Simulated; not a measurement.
# What other settings do to the phonons of (CaO)1(YN)3 [001] superlattice, started as rocksalt type

Which inputs matter for the phonons of (CaO)1(YN)3 [001] superlattice, started as rocksalt type, and which break the run?

Program: an electronic-structure code. Level of theory: DFT PBEsol, scalar-relativistic, plane waves, PAW. Results are calculated unless marked as measured.

The structure was built from a prototype and need not be the compound's stable phase.

## 1. The starting structure

Symmetry: P4/mmm, No. 123, tetragonal system. Conventional cell: a = 3.421 Å, b = 3.421 Å, c = 9.686 Å, α = 90.00°, β = 90.00°, γ = 90.00°. Nearest to Ca lie 4 O at 2.42 Å and 2 N at 2.44 Å. Nearest to N lie 5 Y at 2.40 to 2.42 Å and 1 Ca at 2.44 Å. N has 6 Y at 2.42 Å nearest. Nearest to O lie 4 Ca at 2.42 Å and 2 Y at 2.42 Å. Nearest to Y lie 5 N at 2.42 Å and 1 O at 2.42 Å. Nearest to Y lie 6 N at 2.40 to 2.42 Å. Farther neighbours and most contacts between anions are not listed.

As a file:

```cif
data_structure
_symmetry_space_group_name_H-M 'P4/mmm'
_symmetry_Int_Tables_number 123
_cell_length_a 3.4207
_cell_length_b 3.4207
_cell_length_c 9.6856
_cell_angle_alpha 90.000
_cell_angle_beta 90.000
_cell_angle_gamma 90.000
_cell_volume 113.33
loop_
_atom_site_label
_atom_site_type_symbol
_atom_site_symmetry_multiplicity
_atom_site_Wyckoff_symbol
_atom_site_fract_x
_atom_site_fract_y
_atom_site_fract_z
_atom_site_occupancy
Ca1 Ca 1 a 0.00000 0.00000 0.00000 1
N1 N 2 g 0.00000 0.00000 0.25204 1
N2 N 1 d 0.50000 0.50000 0.50000 1
O1 O 1 c 0.50000 0.50000 0.00000 1
Y1 Y 2 h 0.50000 0.50000 0.24983 1
Y2 Y 1 b 0.00000 0.00000 0.50000 1
```

## 2. Zone-centre response

The cell comes from relaxations at this level that are not shown. The zone centre is the only wavevector solved here; it holds the modes that light can see, as far as symmetry allows. The response to a homogeneous field gives the Born charges and the dielectric tensor.

Input file input.yaml:

```yaml
crystal:
  lattice:
    - [2.4188028284, 2.4188028284, 0.0]
    - [-2.4188028284, 2.4188028284, 0.0]
    - [0.0, 0.0, 9.685601662]
  atoms:
    - { symbol: Ca, position: [0.0, 0.0, 0.0] }
    - { symbol: "N", position: [1.0, 0.0, 0.2520368508] }
    - { symbol: "N", position: [0.5, 0.5, 0.5] }
    - { symbol: "N", position: [1.0, 0.0, 0.7479631492] }
    - { symbol: O, position: [0.5, 0.5, 0.0] }
    - { symbol: "Y", position: [0.5, 0.5, 0.2498251124] }
    - { symbol: "Y", position: [0.0, 0.0, 0.5] }
    - { symbol: "Y", position: [0.5, 0.5, 0.7501748876] }
kpoints:
  mp_grid: { grid: [12, 12, 4] }
hamiltonian:
  xc: pbesol
scf:
  occupations: { method: fixed }
output:
  eigenvalues: true
phonons:
  method: dfpt
  dielectric: true
  rigid_motions: translations
```

Started as:

```
> dft run input.yaml --threads 8 --pin off --max-ram 14336MiB --backend cpu --events-out ev --progress --plain --runs-dir out
```

Numbers of over 12 decimals in the logs are rounded to 6 here.

What it wrote:

```text
Engine: dft, x86_64-unknown-linux-gnu
Pseudopotentials: kind: paw
Pseudopotential: Ca, paw, valence charge 10, recommended cutoff 420 eV (normal), Ca.paw
Pseudopotential: N, paw, valence charge 5, recommended cutoff 420 eV (normal), N.paw
Pseudopotential: O, paw, valence charge 6, recommended cutoff 420 eV (normal), O.paw
Pseudopotential: Y, paw, valence charge 11, recommended cutoff 420 eV (normal), Y.paw
Functional definition: PBEsol
  exchange = pbesol_x
  correlation = pbesol_c
Crystal: 8 atoms, lattice volume = 113.333 Å³
Basis set: ecut = 420 eV, 2213 PW (Γ), exchange–correlation on 48×48×144 points (8 copies of the dense FFT grid, shifted against one another)
Bands: 40, of which v1, the nominal top of the filled ones, is band 32 counted from 1 (31 counted from 0)
Symmetry: 16 space group operations
k-points: 164 of 576 (irreducible under 2 space group operations, time reversal used)
Non-local potential: Ca, projectors of the file, l = 0: 3, l = 1: 2, l = 2: 2
Non-local potential: N, projectors of the file, l = 0: 2, l = 1: 2, l = 2: 1
Non-local potential: O, projectors of the file, l = 0: 2, l = 1: 2, l = 2: 1
Non-local potential: Y, projectors of the file, l = 0: 3, l = 1: 2, l = 2: 2, l = 3: 1
PAW form: soft (Blöchl's): semilocal exchange-correlation on the pseudo side does not see the compensation charge
PAW frozen core: Ca, regenerated for the run's functional, and the local potential with it (the file was generated under x = pbe(κ = 0.804, μ = 0.219515), c = pbe(β = 0.066725))
PAW frozen core: N, regenerated for the run's functional, and the local potential with it (the file was generated under x = pbe(κ = 0.804, μ = 0.219515), c = pbe(β = 0.066725))
PAW frozen core: O, regenerated for the run's functional, and the local potential with it (the file was generated under x = pbe(κ = 0.804, μ = 0.219515), c = pbe(β = 0.066725))
PAW frozen core: Y, regenerated for the run's functional, and the local potential with it (the file was generated under x = pbe(κ = 0.804, μ = 0.219515), c = pbe(β = 0.066725))
PAW one-centre angular grid: Ca, 110 points (default); XC on 64 Gauss nodes
PAW one-centre angular grid: N, 110 points (default); XC on 64 Gauss nodes
PAW one-centre angular grid: O, 110 points (default); XC on 64 Gauss nodes
PAW one-centre angular grid: Y, 590 points (default); XC on 64 Gauss nodes
Initial density: superposition of atomic densities (neutral atoms: chi_scale 0, normalization atom), corrected by the library's trained network
Initial wavefunctions: pseudopotential atomic-orbital guess
Functional: x = pbesol(κ = 0.804, μ = 0.123457), c = pbesol(β = 0.046)
SCF iter   1: F=—  HF=-14889.699502 eV  |F-HF|=—  |Δ(HF+E_count)|=         —  Δρ=1.46e-2  dr2=3.06e-1  ethr=1.77e-3  ⟨swp⟩=5.6  Hψ=25462  notcnv=0  defer=896
preconditioner: auto → Resta (q_TF=auto, 2.480 Å⁻¹)  ε∞=3.7  [insulator: Δε(μ)=0.091 eV  Ē_g=15.942 eV  n_scr=26 (ndim 8)  ℏωp=26.1 eV  f_vac=0.000  ε∞_Penn≈3.7]
SCF iter   2: F=—  HF=-14889.643049 eV  |F-HF|=—  |Δ(HF+E_count)|=   5.65e-2  Δρ=5.47e-3  dr2=3.12e-2  ethr=4.78e-4  ⟨swp⟩=2.1  Hψ=10540  notcnv=0  defer=964
SCF iter   3: F=—  HF=-14889.636227 eV  |F-HF|=—  |Δ(HF+E_count)|=   6.82e-3  Δρ=1.29e-3  dr2=2.19e-3  ethr=4.87e-5  ⟨swp⟩=2.0  Hψ=8838  notcnv=0  defer=984
SCF iter   4: F=—  HF=-14889.635717 eV  |F-HF|=—  |Δ(HF+E_count)|=   5.10e-4  Δρ=3.36e-4  dr2=1.40e-4  ethr=3.42e-6  ⟨swp⟩=2.5  Hψ=10986  notcnv=0  defer=983
SCF iter   5: F=—  HF=-14889.635710 eV  |F-HF|=—  |Δ(HF+E_count)|=   7.14e-6  Δρ=1.78e-4  dr2=3.76e-5  ethr=2.18e-7  ⟨swp⟩=2.0  Hψ=8642  notcnv=0  defer=890
SCF iter   6: F=—  HF=-14889.635704 eV  |F-HF|=—  |Δ(HF+E_count)|=   6.06e-6  Δρ=6.61e-5  dr2=4.16e-6  ethr=5.87e-8  ⟨swp⟩=2.0  Hψ=8667  notcnv=0  defer=694
SCF iter   7: F=—  HF=-14889.635704 eV  |F-HF|=—  |Δ(HF+E_count)|=   3.55e-7  Δρ=1.62e-5  dr2=2.33e-7  ethr=6.50e-9  ⟨swp⟩=2.0  Hψ=8594  notcnv=0  defer=620
SCF iter   8: F=—  HF=-14889.635704 eV  |F-HF|=—  |Δ(HF+E_count)|=   7.95e-8  Δρ=4.44e-6  dr2=2.37e-8  ethr=3.65e-10  ⟨swp⟩=2.0  Hψ=8742  notcnv=0  defer=620
SCF iter   9: F=—  HF=-14889.635704 eV  |F-HF|=—  |Δ(HF+E_count)|=  6.00e-10  Δρ=2.05e-6  dr2=5.19e-9  ethr=3.70e-11  ⟨swp⟩=2.0  Hψ=8647  notcnv=0  defer=620
SCF iter  10: F=—  HF=-14889.635704 eV  |F-HF|=—  |Δ(HF+E_count)|=  5.09e-10  Δρ=5.53e-7  dr2=3.37e-10  ethr=8.11e-12  ⟨swp⟩=2.0  Hψ=8233  notcnv=0  defer=620
SCF iter  11: F=-14889.635704 eV  HF=-14889.635704 eV  |F-HF|=7.28e-12  |Δ(HF+E_count)|=  4.37e-11  Δρ=8.34e-8  dr2=9.87e-12  ethr=1.00e-12  ⟨swp⟩=16.3  Hψ=42768  notcnv=0
SCF 1 converged in 11 iterations: F = -14889.635704 eV  dr2 = 9.87e-12
  greatest PAW one-centre occupation: 0.996 electrons in one spin orbital (limit 2), on the Ca atom at site 0 (counted from 0), in its partial waves of l = 0
NSCF: frozen V_eff on 7 k-points
DFPT response loops at Γ: preconditioner auto → Resta (q_TF=auto, 2.480 Å⁻¹)  ε∞=14.4 (no band partly filled); β = 1.00, the filter's whole step (`scf.mixing.beta` (0.50) is not read by the response loops at its default; to damp them type it under 1.00, their step now; it binds the ground state too); Broyden in place of MSR1
── the response to a field inside a basis, on 20×20×8 k-points: an SCF that follows is theirs, and a resumed run solves both again ──
Bands: 33, of which v1, the nominal top of the filled ones, is band 32 counted from 1 (31 counted from 0)
k-points: 220
Initial density: handed on by an earlier stage of this run
Initial wavefunctions: pseudopotential atomic-orbital guess (no wavefunctions were taken with the density)
Eigensolver: Dense (220 Hₖ)
SCF iter   1: F=—  HF=-14889.577929 eV  |F-HF|=—  |Δ(HF+E_count)|=         —  Δρ=2.90e-4  dr2=2.56e-5  ethr=1.00e-1
preconditioner: auto → Resta (q_TF=auto, 2.480 Å⁻¹)  ε∞=4.5  [insulator: Δε(μ)=0.396 eV  Ē_g=13.903 eV  n_scr=26 (ndim 8)  ℏωp=26.1 eV  f_vac=0.000  ε∞_Penn≈4.5]
SCF iter   2: F=—  HF=-14889.577934 eV  |F-HF|=—  |Δ(HF+E_count)|=   4.98e-6  Δρ=1.43e-4  dr2=9.92e-6  ethr=4.01e-8
SCF iter   3: F=—  HF=-14889.577936 eV  |F-HF|=—  |Δ(HF+E_count)|=   2.10e-6  Δρ=6.67e-5  dr2=1.76e-6  ethr=1.55e-8
SCF iter   4: F=-14889.577936 eV  HF=-14889.577936 eV  |F-HF|=2.38e-9  |Δ(HF+E_count)|=   3.87e-7  Δρ=6.85e-6  dr2=3.47e-8  ethr=2.76e-9
SCF 1 converged in 4 iterations: F = -14889.577936 eV  dr2 = 3.47e-8
DFPT response loops at Γ: preconditioner auto → Resta (q_TF=auto, 2.480 Å⁻¹)  ε∞=12.3 (no band partly filled); β = 1.00, the filter's whole step (`scf.mixing.beta` (0.50) is not read by the response loops at its default; to damp them type it under 1.00, their step now; it binds the ground state too); Broyden in place of MSR1
WARN: field response: inside a basis, on 20×20×8 points, no mesh in reach settles it: take ε∞, Z* and everything formed from them with what they may err, as stated (eps_inf_uncertainty, zstar_uncertainty_e), and compare with field_mesh: kpoints on a denser kpoints.mp_grid
WARN: field response: ε∞ stands inside a basis, on 20×20×8 points; the force constants stand on the 12×12×4 k-mesh, whose period is 9.83 times the interband length at k = (0.0000, 0.0000, 0.0000), direct gap 0.290 eV, under 14: take them and everything formed from them as unconverged, and compare with a denser kpoints.mp_grid
SCF converged after 11 iterations
Free energy (F): -14889.635704 eV
Harris-Foulkes:  -14889.635704 eV  (|F-HF|=7.28e-12)
Internal energy: -14889.635704 eV  (E = F + TS)
E sigma→0 (E₀):  -14889.635704 eV
Fermi energy:    11.466454 eV
--- Per-component energies (eV) ---
  E_band       = -237.319071
  E_kinetic    = 1767.669182
  E_local      = -2670.567674  (includes V_loc(G=0)·N_el)
  E_nonlocal   = 402.595293
  E_hartree    = 840.738431
  E_xc         = -911.420628
  E_vxc        = -1098.386626  (∫ρ·V_xc dr)
  E_paw        = -9675.413783  (= ΣΔE_a)
  E_vpaw       = -320.108760  (= ΣTr[D̂ρ^β])
  E_aug_tail   = 0.002677  (compensation charges beyond the density's cutoff)
  E_ewald      = -4643.923901
  E_core_change = 0.684697  (= ΣΔE_core)
  E_smearing   = -0.000000  (= −TS)
  E_closure    = -0.000000  (closes the sum)
  Σ components = -14889.635704   (vs F -14889.635704, Δ=0.00e0)
--- Band table (eV; the first three rows and the last of 164) ---
  k-point 0: bands = [... 28 lower, 11.1116, 11.1442, 11.4665, 11.4665, 11.7567, 12.6921, 13.4709, 14.9065, ... 4 higher]
  k-point 1: bands = [... 28 lower, 11.1386, 11.1386, 11.4191, 11.4191, 11.8027, 12.5130, 13.7115, 15.0621, ... 4 higher]
  k-point 2: bands = [... 28 lower, 11.1801, 11.1801, 11.3597, 11.3597, 11.8654, 12.3569, 13.9508, 14.8896, ... 4 higher]
  k-point 163: bands = [... 28 lower, 10.1645, 10.4955, 10.6025, 10.6025, 12.9483, 12.9483, 13.5605, 13.5605, ... 4 higher]
--- Phonons (Γ-DFPT): 12 representative perturbations + reference, on 164 of 576 k-points (Σ response iterations 38) ---
  k mesh reduced under 2 symmetry operations, with k and −k counted as one. Each operation leaves every solved perturbation unchanged. A smaller set is not considered because the run solves the response to a homogeneous field
  ASR residual: 1.194e-4 → 0.000e0 eV/Å²; symmetrization residual: 1.424e-5 eV/Å²
  ASR residual per site (eV/Å²): 5.16e-5 1.09e-5 1.19e-4 1.09e-5 7.17e-5 2.51e-5 8.04e-6 2.51e-5
  Γ frequencies (cm⁻¹): 0.00 0.00 0.00 121.01 121.01 138.72 138.72 167.95 167.95 187.94 194.72 205.44 205.44 218.58 247.30 247.30 280.62 283.88 283.88 286.87 286.87 431.45 510.61 529.94
  ε∞ (high-frequency dielectric tensor):
       10.778548    -0.000000    -0.000000
       -0.000000    10.778548    -0.000000
       -0.000000    -0.000000     8.067707
  ε⁰ (static dielectric tensor: ions relaxed, cell fixed):
       77.243007     0.000000    -0.000000
        0.000000    77.243007    -0.000000
       -0.000000    -0.000000    49.470392
  ε⁰ − ε∞ (ionic part):
       66.464459     0.000000    -0.000000
        0.000000    66.464459    -0.000000
       -0.000000    -0.000000    41.402685
  softest optical mode at Γ: 121.01 cm⁻¹; the repairs (sum rule, projections) moved no ω² at Γ by more than (2.99 cm⁻¹)²
  Born effective charges Z* (e; rows j = field, columns β = displacement):
    site 0:
         2.37648   -0.00000   -0.00000
        -0.00000    2.37648   -0.00000
        -0.00000   -0.00000    3.55453
    site 1:
        -4.73922    0.00000    0.00000
        -0.00000   -4.73922    0.00000
         0.00000    0.00000   -3.47282
    site 2:
        -4.25814   -0.00000    0.00000
        -0.00000   -4.25814    0.00000
         0.00000   -0.00000   -3.30088
    site 3:
        -4.73922   -0.00000    0.00000
         0.00000   -4.73922    0.00000
         0.00000    0.00000   -3.47282
    site 4:
        -2.40604    0.00000    0.00000
         0.00000   -2.40604   -0.00000
         0.00000   -0.00000   -4.18634
    site 5:
         4.64898   -0.00000   -0.00000
        -0.00000    4.64898   -0.00000
        -0.00000   -0.00000    3.88545
    site 6:
         4.46819   -0.00000   -0.00000
        -0.00000    4.46819   -0.00000
        -0.00000   -0.00000    3.10740
    site 7:
         4.64898   -0.00000   -0.00000
        -0.00000    4.64898   -0.00000
        -0.00000   -0.00000    3.88545
  Z* charge neutrality: 1.771e-2 e pre-enforcement
  solved inside a basis spanned on kpoints, on 20×20×8 k-points transformed towards the longest dipole, which do not settle them: ε∞ is read to err by 1.1e-1, Z* by 1.3e-1 e (field_mesh: kpoints solves on kpoints); Z* is corrected for what the basis lacks
  optical modes at Γ without the LO–TO term, one row a degenerate level:
      ω (cm⁻¹)  modes    IR ((D/Å)²/amu)
        121.01      2             0.0000
        138.72      2             2.3323
        167.95      2            75.8937
        187.94      1             0.0000
        194.72      1            66.8660
        205.44      2           173.0991
        218.58      1             3.1221
        247.30      2             0.0000
        280.62      1            28.3333
        283.88      2             0.0417
        286.87      2            12.3316
        431.45      1             1.8432
        510.61      1             0.3969
        529.94      1             0.0000
  optical modes at Γ + LO–TO along q̂ = [1.0000, 0.0000, 0.0000]:
      ω (cm⁻¹)  modes    IR ((D/Å)²/amu)
        121.01      2             0.0000
        138.72      1             1.1661
        139.20      1             0.0049
        167.95      1            37.9468
        179.66      1             0.1032
        187.94      1             0.0000
        194.72      1            66.8660
        205.44      1            86.5496
        218.58      1             3.1221
        247.30      2             0.0000
        280.62      1            28.3333
        282.46      1             0.3012
        283.88      1             0.0209
        283.91      1             0.0044
        286.87      1             6.1658
        431.45      1             1.8432
        510.61      1             0.3969
        520.29      1           131.4355
        529.94      1             0.0000
  optical modes at Γ + LO–TO along q̂ = [0.0000, 1.0000, 0.0000]:
      ω (cm⁻¹)  modes    IR ((D/Å)²/amu)
        121.01      2             0.0000
        138.72      1             1.1661
        139.20      1             0.0049
        167.95      1            37.9468
        179.66      1             0.1032
        187.94      1             0.0000
        194.72      1            66.8660
        205.44      1            86.5496
        218.58      1             3.1221
        247.30      2             0.0000
        280.62      1            28.3333
        282.46      1             0.3012
        283.88      1             0.0209
        283.91      1             0.0044
        286.87      1             6.1658
        431.45      1             1.8432
        510.61      1             0.3969
        520.29      1           131.4355
        529.94      1             0.0000
  optical modes at Γ + LO–TO along q̂ = [0.0000, 0.0000, 1.0000]:
      ω (cm⁻¹)  modes    IR ((D/Å)²/amu)
        121.01      2             0.0000
        138.72      2             2.3323
        167.95      2            75.8937
        187.94      1             0.0000
        205.44      2           173.0991
        217.35      1             0.0157
        247.30      2             0.0000
        256.05      1             0.7056
        283.88      2             0.0417
        286.87      2            12.3316
        425.05      1             2.7189
        505.72      1             9.7651
        529.94      1             0.0000
        544.67      1            87.3560
```

It took 2.2 min on 8 threads of Intel Xeon Platinum 8488C (Sapphire Rapids), shared host; peak memory 3.4 GiB; 16 min of CPU time.

Numbers from this step:

| Item | Value |
| --- | --- |
| gap on the k-mesh | 0.2902 eV |
| volume per atom | 14.17 Å³ |
| sum-rule residual before enforcement | 1.19e-4 eV/Å² |
| miss of the charge sum rule | 0.01771 e |
| estimated error of the dielectric tensor | 0.1114 |
| estimated error of the Born charges | 0.1273 e |
| point group | 4/mmm |
| highest optical mode at the zone centre (no LO-TO term) | 529.9 cm⁻¹ |
| lowest optical zone-centre mode | 121.0 cm⁻¹ |
| mean high-frequency dielectric constant | 9.875 |
| largest Born charge (third of the trace) | 4.394 e |
| mean static dielectric constant | 67.99 |
| top of the zone-centre spectrum with the field | 544.7 cm⁻¹ |

(Part 1 of 2 ends here.)

[Logs are printed without paths, hosts, clocks, repeated set-up lines and the standing remarks that a program may print on its own settings, such as how far it seeks lower states.]

[Hosts, paths, dates, database ids (printed as entryN), source tags and the programs' standing remarks are cut or masked in the printed files.]
